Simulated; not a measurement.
Records of electronic-structure calculations.

**Ti2COS MXene monolayer in a perpendicular field**

The cell holds 5 atoms: 1 S, 2 Ti, 1 C and 1 O. Its edges and angles: a = 3.078 Å, b = 3.078 Å, c = 22.988 Å, α = 90.0°, β = 90.0°, γ = 120.0°. Vacuum lies along c.

```xyz
5
Lattice="3.0779 0.0000 0.0000 -1.5389 2.6655 0.0000 0.0000 0.0000 22.9876" Properties=species:S:1:pos:R:3
S     0.0000    1.7770    9.0000
Ti    1.5389    0.8885   10.6003
C     0.0000    0.0000   11.7863
Ti    0.0000    1.7770   13.1048
O     1.5389    0.8885   13.9876
```

| Item | Value |
| --- | --- |
| method | plane-wave DFT, PBE-D3(BJ), built-in PAW (and 1 further level or step) |
| program | unnamed code |
| settings of one run | cutoff 420 eV, 18×18×1 k-mesh, smearing width 0.02585 eV, 1 layers, stack Ti2COS MXene monolayer |
| cost | 4 runs, 3.1 min in all on 2 threads of Intel Xeon 6975P-C (Granite Rapids), shared host (the runs of this entry) |
| notes | The program’s warnings: xc potential rough in thin density. There is no gap over 0.03 eV, with or without the field. The first relaxation ran with spin and lost its moment, and the later runs have none; other magnetic states were not tried. The MXene’s terminations sit over the metal atoms of its far layer; the site over carbon or nitrogen, which some compounds prefer, was not run. |
| gap without field | none |
| work function, upper face | 5.55 eV |
| step between the vacuum levels | -0.344 eV |
| equivalent conductor thickness, atoms held | 6.51 Å |

The induced dipole equals that of a perfect conductor 6.51 Å thick, while the outer atoms lie 4.99 Å apart. The two faces differ: the vacuum level above lies 0.34 eV lower than the one below.

[Logs are printed without paths, hosts, clocks, repeated set-up lines and the standing remarks that a program may print on its own settings, such as how far it seeks lower states.]

[Hosts, paths, dates, database ids (printed as entryN), source tags and the programs' standing remarks are cut or masked in the printed files.]

[Maps of the electrostatic potential energy from the program leave out the sawtooth potential of an applied field or a dipole correction, so their vacuum need not be flat; planar profiles and work functions include it.]
